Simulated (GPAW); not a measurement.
# Geometry or basis: what sets the conductance of a Rh chain with one Zn atom in line

Aim: the conductance of a Rh chain with one Zn atom in line after relaxation, and whether geometry, basis or functional moves it most.

Method: GPAW LCAO, PAW setups; relaxation of the junction within the symmetry of its start, lead ends held, in the first sound run; inputs show where later runs differ, in GPAW 26.7.0.

### Step 1. Set-up

The cell holds 17 atoms: 16 Rh and 1 Zn. Its edges and angles: a = 9.000 Å, b = 9.000 Å, c = 39.287 Å, α = 90.0°, β = 90.0°, γ = 90.0°. Regions: left lead, 8 atoms (8 Rh); channel, 1 atom (1 Zn); right lead, 8 atoms (8 Rh). Vacuum lies along a and b. The structure is stacked along c, and the current runs across the ab planes.

### Step 2. Relaxing the atoms

Transmission follows bond lengths closely, so the atoms between the held lead ends are relaxed first, within whatever symmetry the start has.

run.py

```python
import json
from ase import Atoms
from ase.constraints import FixAtoms
from ase.optimize import BFGS
from gpaw import GPAW, FermiDirac

device = Atoms(
    ['Rh', 'Rh', 'Rh', 'Rh', 'Rh', 'Rh', 'Rh', 'Rh', 'Zn', 'Rh', 'Rh', 'Rh', 'Rh', 'Rh', 'Rh', 'Rh', 'Rh'],
    positions=[
        [4.50000, 4.50000, 1.15000],
        [4.50000, 4.50000, 3.45000],
        [4.50000, 4.50000, 5.75000],
        [4.50000, 4.50000, 8.05000],
        [4.50000, 4.50000, 10.35000],
        [4.50000, 4.50000, 12.65000],
        [4.50000, 4.50000, 14.95000],
        [4.50000, 4.50000, 17.25000],
        [4.50000, 4.50000, 19.64330],
        [4.50000, 4.50000, 22.03660],
        [4.50000, 4.50000, 24.33660],
        [4.50000, 4.50000, 26.63660],
        [4.50000, 4.50000, 28.93660],
        [4.50000, 4.50000, 31.23660],
        [4.50000, 4.50000, 33.53660],
        [4.50000, 4.50000, 35.83660],
        [4.50000, 4.50000, 38.13660]],
    cell=[[9.0, 0.0, 0.0], [0.0, 9.0, 0.0], [0.0, 0.0, 39.2866]],
    pbc=True)

device.set_constraint(FixAtoms([0, 1, 2, 3, 4, 5, 6, 10, 11, 12, 13, 14, 15, 16]))
device.calc = GPAW(mode='lcao', basis='dzp', xc='PBE', h=0.18,
                   kpts={'size': (1, 1, 2), 'gamma': True},
                   symmetry={'tolerance': 1e-3, 'extra_ids': [1, 1, 1, 1, 1, 1, 1, 0, 0, 0, 1, 1, 1, 1, 1, 1, 1]},
                   occupations=FermiDirac(0.1), maxiter=250,
                   mixer=dict(beta=0.1, nmaxold=8, weight=100.0),
                   convergence=dict(density=0.0001), txt='relax.txt')
path = []
opt = BFGS(device, maxstep=0.15)
opt.attach(lambda: path.append((device.get_potential_energy(), device.positions.tolist(), device.get_forces().tolist())))
relaxed = bool(opt.run(fmax=0.05, steps=50))
json.dump(dict(relaxed=relaxed, path=path, positions=device.positions.tolist(), moments=device.get_magnetic_moments().tolist(),
               forces=device.get_forces(apply_constraint=False).tolist()), open('result.json', 'w'))
```

Run with:

```bash
$ OMP_NUM_THREADS=1 OPENBLAS_NUM_THREADS=1 python run.py
```

Output:

```text
Step          Energy          fmax
BFGS:    0      -53.897610        0.496786
BFGS:    1      -53.903820        0.371309
BFGS:    2      -53.912360        0.018125
```

Wall time 8.5 min (1 thread of Arm Neoverse V1, shared host); peak memory 2.1 GiB.

The steps of the relaxation:

| step | energy less that of the first step (eV) | largest force (eV/Å) |
| --- | --- | --- |
| 1 | 0.0000 | 0.4968 |
| 2 | -0.0077 | 0.3713 |
| 3 | -0.0215 | 0.0181 |

The atoms that moved most (Å):

| atom | dx | dy | dz | length |
| --- | --- | --- | --- | --- |
| Rh10 | 0.000 | 0.000 | 0.028 | 0.028 |
| Rh8 | 0.000 | 0.000 | -0.028 | 0.028 |

The relaxation lowered the energy of the cell by 0.0215 eV (energies extrapolated to zero smearing; the optimiser's log prints free energies). The largest force left on a free atom is 0.018 eV/Å.

### Step 3. Double-zeta polarised basis

The script solves lead and junction separately, takes H and S in the orbital basis, and joins semi-infinite leads through their self-energies; the dzp basis is the working standard.

This step: GPAW LCAO, PAW setups; Landauer transmission from Green's functions with principal layers (ASE), zero bias (GPAW 26.7.0).

run.py

```python
import json
import numpy as np
from ase import Atoms
from ase.transport.calculators import TransportCalculator
from gpaw import GPAW, FermiDirac
from gpaw.lcao.tools import get_lcao_hamiltonian
from scipy.linalg import eigh

# The junction with lead layers at both ends, along the third cell vector
device = Atoms(
    ['Rh', 'Rh', 'Rh', 'Rh', 'Rh', 'Rh', 'Rh', 'Rh', 'Zn', 'Rh', 'Rh', 'Rh', 'Rh', 'Rh', 'Rh', 'Rh', 'Rh'],
    positions=[
        [4.50000, 4.50000, 1.15000],
        [4.50000, 4.50000, 3.45000],
        [4.50000, 4.50000, 5.75000],
        [4.50000, 4.50000, 8.05000],
        [4.50000, 4.50000, 10.35000],
        [4.50000, 4.50000, 12.65000],
        [4.50000, 4.50000, 14.95000],
        [4.50000, 4.50000, 17.22190],
        [4.50000, 4.50000, 19.64330],
        [4.50000, 4.50000, 22.06470],
        [4.50000, 4.50000, 24.33660],
        [4.50000, 4.50000, 26.63660],
        [4.50000, 4.50000, 28.93660],
        [4.50000, 4.50000, 31.23660],
        [4.50000, 4.50000, 33.53660],
        [4.50000, 4.50000, 35.83660],
        [4.50000, 4.50000, 38.13660]],
    cell=[[9.0, 0.0, 0.0], [0.0, 9.0, 0.0], [0.0, 0.0, 39.2866]],
    pbc=True)

# One principal layer of the lead: the first 5 atoms of the device
lead = Atoms(
    ['Rh', 'Rh', 'Rh', 'Rh', 'Rh'],
    positions=[
        [4.50000, 4.50000, 1.15000],
        [4.50000, 4.50000, 3.45000],
        [4.50000, 4.50000, 5.75000],
        [4.50000, 4.50000, 8.05000],
        [4.50000, 4.50000, 10.35000]],
    cell=[[9.0, 0.0, 0.0], [0.0, 9.0, 0.0], [0.0, 0.0, 11.5]],
    pbc=True)

settings = dict(mode='lcao', basis='dzp', xc='PBE', h=0.2,
                occupations=FermiDirac(0.1), maxiter=250,
                mixer=dict(beta=0.1, nmaxold=8, weight=100.0),
                convergence=dict(density=0.0001))
energies = np.arange(-2, 2 + 1e-9, 0.025)
eta = 0.0001
n1, n2 = 1, 1
# k and -k transmit alike, so half of the mesh across the current serves
mesh = [(i, j) for i in range(n1) for j in range(n2) if (i, j) <= (-i % n1, -j % n2)]
weights = np.array([1 if (i, j) == (-i % n1, -j % n2) else 2 for i, j in mesh]) / (n1 * n2)

# [... helper functions left out ...]
fermi_lead = ground_state(lead, (1, 1, 10), 'lead.txt')
fermi_device = ground_state(device, (1, 1, 2), 'device.txt')
# [... loop over the mesh left out, but for ...]
        # Shift the lead onto the potential of the device's first layer
        shift = ((H[:, 0, 0] - H0[:, 0, 0]) / S0[0, 0]).real.mean()
# [...]
kT = 8.617333e-5 * 300
bias = [0.1, 0.2, 0.5, 1.0, 1.5, 2.0]
# [... integrals and printing left out ...]
```

Output:

```text
basis functions: device 453, principal layer 135
Fermi level: lead -3.7264 eV, device -3.6606 eV; lead shifted by -0.0016 eV
largest coupling past the next layer 2.07e-04 eV, largest misfit of the first layer 0.106 eV
  E-E_F (eV)   T (one spin)  [channel counts left out]
    -2.000    8.0433e-01
    -1.975    7.9738e-01
    -1.950    7.9062e-01
    -1.925    7.8405e-01
    -1.900    7.7767e-01
    -1.875    7.7146e-01
    -1.850    7.6544e-01
    -1.825    7.5959e-01
    -1.800    7.5392e-01
    -1.775    7.4841e-01
    -1.750    7.4307e-01
    -1.725    7.3788e-01
    -1.700    7.3284e-01
    -1.675    7.2795e-01
    -1.650    7.2318e-01
    -1.625    7.1854e-01
[...]
1.825    9.7486e-01
     1.850    9.7320e-01
     1.875    9.7153e-01
     1.900    9.6985e-01
     1.925    9.6815e-01
     1.950    9.6646e-01
     1.975    9.6476e-01
     2.000    9.6306e-01
conductance at 300 K: 1.3672 G0 a cell; thermopower -0.4245 uV/K
current from the zero-bias T(E) at 0.1 V: 10.587 uA
current from the zero-bias T(E) at 0.2 V: 21.138 uA
current from the zero-bias T(E) at 0.5 V: 52.24 uA
current from the zero-bias T(E) at 1.0 V: 101.04 uA
current from the zero-bias T(E) at 1.5 V: 145.82 uA
current from the zero-bias T(E) at 2.0 V: 185.26 uA
```

Run time: 4.7 min. Hardware: 1 thread; peak memory 1.6 GiB.

Numbers from this step:

```
conductance                                    : 1.367 G₀
largest coupling past the next principal layer : 2.07e-4 eV
largest misfit of the first principal layer    : 0.1059 eV
shift that aligns the lead                     : -0.001600 eV
basis functions of the junction                : 453
basis functions of a principal layer           : 135
transmission at the Fermi level (one spin)     : 1.369
```

One spin. Table of transmission, zone mean by energy, zero at the Fermi level:

energy (eV), transmission, zone mean and a bar from the least value:
```
   -2.000       0.80 #######
   -1.800       0.75 #####
   -1.600       0.71 ###
   -1.400       0.68 ##
   -1.200       0.65 #
   -1.000       0.63 
   -0.800       1.02 ################
   -0.600       1.11 ###################
   -0.400       1.21 #######################
   -0.200       1.32 ############################
    0.000       1.37 ##############################
    0.050       1.37 ##############################
    0.200       1.35 #############################
    0.400       1.29 ###########################
    0.600       1.22 ########################
    0.800       1.15 #####################
    1.000       1.05 #################
    1.200       1.00 ###############
    1.400       1.00 ###############
    1.600       0.99 ##############
    1.800       0.98 ##############
    2.000       0.96 #############
```

Not self-consistent under bias; the bias window is split evenly. Current through one cell, from the zero-bias transmission against bias:

| bias (V) | current through one cell, from the zero-bias transmission (μA) |
| --- | --- |
| 0.100 | 10.6 |
| 0.200 | 21.1 |
| 0.500 | 52.2 |
| 1.000 | 101 |
| 1.500 | 146 |
| 2.000 | 185 |

Table of transmission of the three most open eigenchannels by energy, zero at the Fermi level:

| energy (eV) | channel 1 | channel 2 | channel 3 |
| --- | --- | --- | --- |
| -2.000 | 0.759 | 0.0226 | 0.0226 |
| -1.900 | 0.728 | 0.0248 | 0.0248 |
| -1.800 | 0.699 | 0.0273 | 0.0273 |
| -1.700 | 0.672 | 0.0304 | 0.0304 |
| -1.600 | 0.646 | 0.0338 | 0.0338 |
| -1.500 | 0.621 | 0.0377 | 0.0377 |
| -1.400 | 0.597 | 0.0420 | 0.0420 |
| -1.300 | 0.572 | 0.0465 | 0.0465 |
| -1.200 | 0.546 | 0.0507 | 0.0507 |
| -1.100 | 0.522 | 0.0562 | 0.0562 |
| -1.000 | 0.511 | 0.0616 | 0.0616 |
| -0.900 | 0.815 | 0.0679 | 0.0679 |
| -0.800 | 0.865 | 0.0757 | 0.0757 |
| -0.700 | 0.896 | 0.0857 | 0.0857 |
| -0.600 | 0.911 | 0.0986 | 0.0986 |
| -0.500 | 0.924 | 0.115 | 0.115 |
| -0.400 | 0.939 | 0.134 | 0.134 |
| -0.300 | 0.953 | 0.155 | 0.155 |
| -0.200 | 0.965 | 0.175 | 0.175 |
| -0.100 | 0.973 | 0.189 | 0.189 |
| 0.000 | 0.977 | 0.196 | 0.196 |
| 0.100 | 0.980 | 0.194 | 0.194 |
| 0.200 | 0.980 | 0.185 | 0.185 |
| 0.300 | 0.977 | 0.172 | 0.172 |
| 0.400 | 0.973 | 0.158 | 0.158 |
| 0.500 | 0.968 | 0.143 | 0.143 |
| 0.600 | 0.965 | 0.128 | 0.128 |
| 0.700 | 0.967 | 0.110 | 0.110 |
| 0.800 | 0.973 | 0.0890 | 0.0890 |
| 0.900 | 0.976 | 0.0628 | 0.0628 |
| 1.000 | 0.989 | 0.0302 | 0.0302 |
| 1.100 | 0.995 | 2.0e-6 | 1.6e-9 |
| 1.200 | 0.998 | 2.0e-6 | 7.6e-12 |
| 1.300 | 0.999 | 2.0e-6 | 0 |
| 1.400 | 0.998 | 2.0e-6 | 0 |
| 1.500 | 0.993 | 2.1e-6 | 0 |
| 1.600 | 0.989 | 2.1e-6 | 0 |
| 1.700 | 0.983 | 2.1e-6 | 0 |
| 1.800 | 0.977 | 2.1e-6 | 0 |
| 1.900 | 0.970 | 2.1e-6 | 0 |
| 2.000 | 0.963 | 2.2e-6 | 0 |

Couplings past the next layer reach 2.1e-4 eV, small enough to drop; the matrix elements of the cell's first layer differ from the bulk lead's by up to 0.11 eV. That layer keeps its own values in the calculation, and only beyond it is the lead taken as perfect. The Fermi levels of lead and junction count from different zeros of potential, one for each periodic cell; with both set to zero, the small remaining shift is what aligns them. By hand: G = 1.367 × 77.48 μS = 106 μS, a resistance of 9.44 kΩ; at 0.1 V a linear junction would pass 10.6 μA, and the integral over the bias window gives 10.6 μA.

### Step 4. GPAW, szp: basis = "szp(dzp)"

One radial function a shell plus polarisation makes the matrices smaller; the question is what that costs.

Edit run.py of step 3 so:

```diff
@@ -44,3 +44,3 @@
 
-settings = dict(mode='lcao', basis='dzp', xc='PBE', h=0.2,
+settings = dict(mode='lcao', basis='szp(dzp)', xc='PBE', h=0.2,
                 occupations=FermiDirac(0.1), maxiter=250,
```

Output:

```text
basis functions: device 252, principal layer 75
Fermi level: lead -3.6290 eV, device -3.5658 eV; lead shifted by -0.0021 eV
largest coupling past the next layer 2.08e-04 eV, largest misfit of the first layer 0.111 eV
  E-E_F (eV)   T (one spin)  [channel counts left out]
    -2.000    7.7680e-01
    -1.975    7.7095e-01
    -1.950    7.6529e-01
    -1.925    7.5984e-01
    -1.900    7.5458e-01
    -1.875    7.4952e-01
    -1.850    7.4465e-01
    -1.825    7.3996e-01
    -1.800    7.3545e-01
    -1.775    7.3112e-01
    -1.750    7.2696e-01
    -1.725    7.2297e-01
    -1.700    7.1914e-01
    -1.675    7.1546e-01
    -1.650    7.1193e-01
    -1.625    7.0853e-01
[...]
1.825    9.6321e-01
     1.850    9.6129e-01
     1.875    9.5937e-01
     1.900    9.5745e-01
     1.925    9.5552e-01
     1.950    9.5358e-01
     1.975    9.5165e-01
     2.000    9.4972e-01
conductance at 300 K: 1.4546 G0 a cell; thermopower -0.3625 uV/K
current from the zero-bias T(E) at 0.1 V: 11.263 uA
current from the zero-bias T(E) at 0.2 V: 22.485 uA
current from the zero-bias T(E) at 0.5 V: 55.506 uA
current from the zero-bias T(E) at 1.0 V: 107.02 uA
current from the zero-bias T(E) at 1.5 V: 153.97 uA
current from the zero-bias T(E) at 2.0 V: 194.63 uA
```

It took 2.6 min on 1 thread; peak memory 1.5 GiB.

This step gave:

* conductance: 1.455 G₀
* largest coupling past the next principal layer: 2.08e-4 eV
* largest misfit of the first principal layer: 0.1109 eV
* shift that aligns the lead: -0.002117 eV
* basis functions of the junction: 252
* basis functions of a principal layer: 75
* transmission at the Fermi level (one spin): 1.457

One spin. The transmission, zone mean by energy, zero at the Fermi level:

energy (eV), transmission, zone mean and a bar from the least value:
```
   -2.000       0.78 #####
   -1.900       0.75 ####
   -1.800       0.74 ###
   -1.700       0.72 ##
   -1.600       0.71 ##
   -1.500       0.69 #
   -1.400       0.68 #
   -1.300       0.67 #
   -1.200       0.66 
   -1.100       0.65 
   -1.000       0.69 #
   -0.900       0.99 #############
   -0.800       1.06 ###############
   -0.700       1.12 ##################
   -0.600       1.17 ###################
   -0.500       1.22 #####################
   -0.400       1.28 #######################
   -0.300       1.34 ##########################
   -0.200       1.40 ############################
   -0.100       1.44 #############################
    0.000       1.46 ##############################
    0.025       1.46 ##############################
    0.100       1.45 ##############################
    0.200       1.43 #############################
    0.300       1.40 ############################
    0.400       1.36 ##########################
    0.500       1.32 #########################
    0.600       1.28 #######################
    0.700       1.24 ######################
    0.800       1.19 ####################
    0.900       1.13 ##################
    1.000       1.06 ###############
    1.100       1.00 #############
    1.200       1.00 #############
    1.300       1.00 #############
    1.400       0.99 #############
    1.500       0.99 ############
    1.600       0.98 ############
    1.700       0.97 ############
    1.800       0.97 ############
    1.900       0.96 ###########
    2.000       0.95 ###########
```

Not self-consistent under bias; the bias window is split evenly. Table of current through one cell, from the zero-bias transmission by bias:

| bias (V) | current through one cell, from the zero-bias transmission (μA) |
| --- | --- |
| 0.100 | 11.3 |
| 0.200 | 22.5 |
| 0.500 | 55.5 |
| 1.000 | 107 |
| 1.500 | 154 |
| 2.000 | 195 |

The transmission of the three most open eigenchannels by energy, zero at the Fermi level:

| energy (eV) | channel 1 | channel 2 | channel 3 |
| --- | --- | --- | --- |
| -2.000 | 0.724 | 0.0262 | 0.0262 |
| -1.900 | 0.697 | 0.0287 | 0.0287 |
| -1.800 | 0.672 | 0.0316 | 0.0316 |
| -1.700 | 0.649 | 0.0351 | 0.0351 |
| -1.600 | 0.627 | 0.0392 | 0.0392 |
| -1.500 | 0.606 | 0.0437 | 0.0437 |
| -1.400 | 0.585 | 0.0487 | 0.0487 |
| -1.300 | 0.564 | 0.0541 | 0.0541 |
| -1.200 | 0.543 | 0.0598 | 0.0598 |
| -1.100 | 0.523 | 0.0657 | 0.0657 |
| -1.000 | 0.546 | 0.0722 | 0.0722 |
| -0.900 | 0.831 | 0.0797 | 0.0797 |
| -0.800 | 0.884 | 0.0890 | 0.0890 |
| -0.700 | 0.920 | 0.101 | 0.101 |
| -0.600 | 0.935 | 0.117 | 0.117 |
| -0.500 | 0.944 | 0.136 | 0.136 |
| -0.400 | 0.955 | 0.160 | 0.160 |
| -0.300 | 0.967 | 0.185 | 0.185 |
| -0.200 | 0.976 | 0.210 | 0.210 |
| -0.100 | 0.982 | 0.227 | 0.227 |
| 0.000 | 0.985 | 0.235 | 0.235 |
| 0.100 | 0.987 | 0.232 | 0.232 |
| 0.200 | 0.986 | 0.221 | 0.221 |
| 0.300 | 0.985 | 0.206 | 0.206 |
| 0.400 | 0.981 | 0.188 | 0.188 |
| 0.500 | 0.978 | 0.169 | 0.169 |
| 0.600 | 0.978 | 0.150 | 0.150 |
| 0.700 | 0.981 | 0.128 | 0.128 |
| 0.800 | 0.986 | 0.102 | 0.102 |
| 0.900 | 0.990 | 0.0702 | 0.0702 |
| 1.000 | 0.996 | 0.0302 | 0.0302 |
| 1.100 | 0.999 | 3.1e-7 | 5.4e-10 |
| 1.200 | 0.998 | 3.1e-7 | 5.3e-12 |
| 1.300 | 0.996 | 3.2e-7 | 0 |
| 1.400 | 0.992 | 3.2e-7 | 0 |
| 1.500 | 0.986 | 3.3e-7 | 0 |
| 1.600 | 0.980 | 3.3e-7 | 0 |
| 1.700 | 0.973 | 3.4e-7 | 0 |
| 1.800 | 0.965 | 3.4e-7 | 0 |
| 1.900 | 0.957 | 3.4e-7 | 0 |
| 2.000 | 0.950 | 3.5e-7 | 0 |

The conductance, 1.45 G₀, lies 6.4 % above that of the dzp run.

### Step 5. Minimal basis

The minimal basis is the cheapest rung: no second zeta and no polarisation.

Edit run.py of step 4 so:

```diff
@@ -44,3 +44,3 @@
 
-settings = dict(mode='lcao', basis='szp(dzp)', xc='PBE', h=0.2,
+settings = dict(mode='lcao', basis='sz(dzp)', xc='PBE', h=0.2,
                 occupations=FermiDirac(0.1), maxiter=250,
```

Output:

```text
basis functions: device 201, principal layer 60
Fermi level: lead -3.6415 eV, device -3.5818 eV; lead shifted by -0.0029 eV
largest coupling past the next layer 2.07e-04 eV, largest misfit of the first layer 0.065 eV
  E-E_F (eV)   T (one spin)  channels
    -2.000    7.5068e-01    1.0000
    -1.975    7.4495e-01    1.0000
    -1.950    7.3936e-01    3.0000
[...]
1.975    9.5667e-01    1.0000
     2.000    9.5476e-01    1.0000
conductance at 300 K: 1.4236 G0 a cell; thermopower -0.2346 uV/K
current from the zero-bias T(E) at 0.1 V: 11.023 uA
current from the zero-bias T(E) at 0.2 V: 22.004 uA
current from the zero-bias T(E) at 0.5 V: 54.291 uA
current from the zero-bias T(E) at 1.0 V: 104.61 uA
current from the zero-bias T(E) at 1.5 V: 150.67 uA
current from the zero-bias T(E) at 2.0 V: 192.27 uA
```

Run time: 2 min. Hardware: 1 thread; peak memory 1.4 GiB.

Numbers from this step:

- conductance: 1.424 G₀
- largest coupling past the next principal layer: 2.07e-4 eV
- largest misfit of the first principal layer: 0.06540 eV
- shift that aligns the lead: -0.002866 eV
- basis functions of the junction: 201
- basis functions of a principal layer: 60
- transmission at the Fermi level (one spin): 1.426
- open channels of the lead at the Fermi level (one spin): 4

One spin. Transmission, zone mean against energy, zero at the Fermi level:

| energy (eV) | transmission, zone mean |
| --- | --- |
| -2.000 | 0.751 |
| -1.800 | 0.709 |
| -1.600 | 0.677 |
| -1.400 | 0.652 |
| -1.200 | 0.635 |
| -1.000 | 0.965 |
| -0.800 | 1.06 |
| -0.600 | 1.15 |
| -0.400 | 1.25 |
| -0.200 | 1.37 |
| 0.000 | 1.43 |
| 0.025 | 1.43 |
| 0.200 | 1.39 |
| 0.400 | 1.32 |
| 0.600 | 1.25 |
| 0.800 | 1.17 |
| 1.000 | 1.05 |
| 1.200 | 0.998 |
| 1.400 | 0.992 |
| 1.600 | 0.982 |
| 1.800 | 0.969 |
| 2.000 | 0.955 |

The conductance, 1.42 G₀, lies 4.1 % above that of the dzp run.

### Step 6. revPBE in the dzp basis: xc = "revPBE"

Back in the dzp basis, the functional changes from PBE to revPBE, to set the spread between functionals beside that between bases.

Edit run.py of step 5 so:

```diff
@@ -44,3 +44,3 @@
 
-settings = dict(mode='lcao', basis='sz(dzp)', xc='PBE', h=0.2,
+settings = dict(mode='lcao', basis='dzp', xc='revPBE', h=0.2,
                 occupations=FermiDirac(0.1), maxiter=250,
```

Output:

```text
basis functions: device 453, principal layer 135
Fermi level: lead -3.6078 eV, device -3.5418 eV; lead shifted by -0.0014 eV
largest coupling past the next layer 2.04e-04 eV, largest misfit of the first layer 0.103 eV
  E-E_F (eV)   T (one spin)  [channel counts left out]
    -2.000    8.1539e-01
    -1.975    8.0847e-01
    -1.950    8.0172e-01
[...]
1.975    9.6356e-01
     2.000    9.6178e-01
conductance at 300 K: 1.369 G0 a cell; thermopower -0.3946 uV/K
current from the zero-bias T(E) at 0.1 V: 10.599 uA
current from the zero-bias T(E) at 0.2 V: 21.155 uA
current from the zero-bias T(E) at 0.5 V: 52.262 uA
current from the zero-bias T(E) at 1.0 V: 101.05 uA
current from the zero-bias T(E) at 1.5 V: 145.78 uA
current from the zero-bias T(E) at 2.0 V: 184.57 uA
```

Elapsed: 5.2 min, on 1 thread; peak memory 1.6 GiB.

This step gave:

```yaml
conductance: 1.369 G₀
largest_coupling_past_the_next_principal_layer: 2.04e-4 eV
largest_misfit_of_the_first_principal_layer: 0.1025 eV
shift_that_aligns_the_lead: -0.001377 eV
basis_functions_of_the_junction: 453
basis_functions_of_a_principal_layer: 135
transmission_at_the_fermi_level_one_spin: 1.376
```

The conductance equals that of the dzp run to 0.2 %.

(Continued in part 2 of 2.)

[Logs are printed without paths, hosts, clocks, repeated set-up lines and the standing remarks that a program may print on its own settings, such as how far it seeks lower states.]

[Hosts, paths, dates, database ids (printed as entryN), source tags and the programs' standing remarks are cut or masked in the printed files.]
